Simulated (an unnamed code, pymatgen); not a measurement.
# What cell gives these lines?

The list is the powder pattern of one crystalline phase, taken with neutrons of λ = 1.494 Å. It contains Pt and H.

Calculated pattern (pymatgen): kinematic powder neutron diffraction, constant wavelength, bound coherent scattering lengths of natural elements, Lorentz factor 1/(sin² θ cos θ), nuclear scattering alone, isotropic B of 0.44 Å² (Pt) and 1.2 Å² (H). Listed are lines of intensity 0.1 or more between 10° and 80°.

```tsv
2θ (°)	I
29.524	100.0
42.244	99.8
52.379	0.2
69.468	81.0
77.240	68.5
```

**Task.** Index the lines, give the cell and say what the absences tell of the space group.

Take 1/d² = (2 sin θ/λ)² for each line. The values are whole multiples N of one number, 0.116355 Å⁻², so the metric is cubic with N = h² + k² + l².

```
2θ (°)  1/d² (Å⁻²)  N  hkl  a = d√N (Å)
29.524     0.11635  1  100       2.9317
42.244     0.23271  2  110       2.9316
52.379     0.34907  3  111       2.9316
69.468     0.58177  5  210       2.9316
77.240     0.69814  6  211       2.9316
```

Cell: a = 2.9316 Å; volume 25.2 Å³.

In the true structure no condition holds for general hkl: the lattice is primitive. The space group sets no further condition on zones or rows. Absences alone leave P23, Pm-3, P432, P-43m and Pm-3m; intensities must choose among them.

The lines alone don't give the cell's content. In the model, 1 formula unit of H3Pt fills the cell, 6.3 Å³ a site, density 13.06 g/cm³.

Structure used (H3Pt, Pm-3m (no. 221)):

| site | atom | x | y | z |
| --- | --- | --- | --- | --- |
| 1a | Pt | 0 | 0 | 0 |
| 3c | H | 1/2 | 1/2 | 0 |

A made-up structure: cell and coordinates come from a PBEsol relaxation of a made-up starting structure.

Run times and hardware (H3Pt), all on 4 threads of Arm Neoverse V1, shared host:

| program | run | level | atoms | k-mesh | cutoff | wall time |
| --- | --- | --- | --- | --- | --- | --- |
| pymatgen | neutron powder pattern | – | – | – | – | 1.5 s |
| unnamed code | cell relaxation | PBEsol | 4 | 10×10×10 | 420 eV | 3 s |

[Logs are printed without paths, hosts, clocks, repeated set-up lines and the standing remarks that a program may print on its own settings, such as how far it seeks lower states.]

[A formula made up here can match a known compound.]
